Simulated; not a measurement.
Entries from a set of simulations; values are calculated unless marked as measured.

```
! title: Is InSiMo in the AlB2 type a stable metal?
! method: DFT PBEsol, scalar-relativistic, plane waves, PAW; PAW set soft_1
! program: unnamed code
! settings of one run: cutoff 420 eV, 6×6×9 k-mesh, Methfessel-Paxton occupations, smearing width 0.2 eV, 3×3×3 q-mesh, PAW set soft 1
! cost: 6 runs, 2.5 min in all on 4 threads of Arm Neoverse V2, shared host (the runs of this entry)
! notes: The structure was built from a prototype and need not be the compound’s stable phase. The program’s warnings: vibrations at or below zero. The structure is a hand-built model. The structure was built by hand as an ordered model, and its stability against other phases was not tested.
! phonon run of the rows without a label of their own: PBEsol, q 3×3×3, k 6×6×9
! softest mode on the q mesh: -140 cm⁻¹ at q = (0, -0.333, 0)
! highest frequency, solved or plainly interpolated: 282 cm⁻¹
CELL_PARAMETERS angstrom
4.63082 0.00000 0.00000
-2.31541 4.01041 0.00000
0.00000 0.00000 2.67672
ATOMIC_POSITIONS crystal
Mo 0.00000 0.00000 0.00000
Si 0.33333 0.66667 0.50000
In 0.66667 0.33333 0.50000
```

[Logs are printed without paths, hosts, clocks, repeated set-up lines and the standing remarks that a program may print on its own settings, such as how far it seeks lower states.]

[Hosts, paths, dates, database ids (printed as entryN), source tags and the programs' standing remarks are cut or masked in the printed files.]
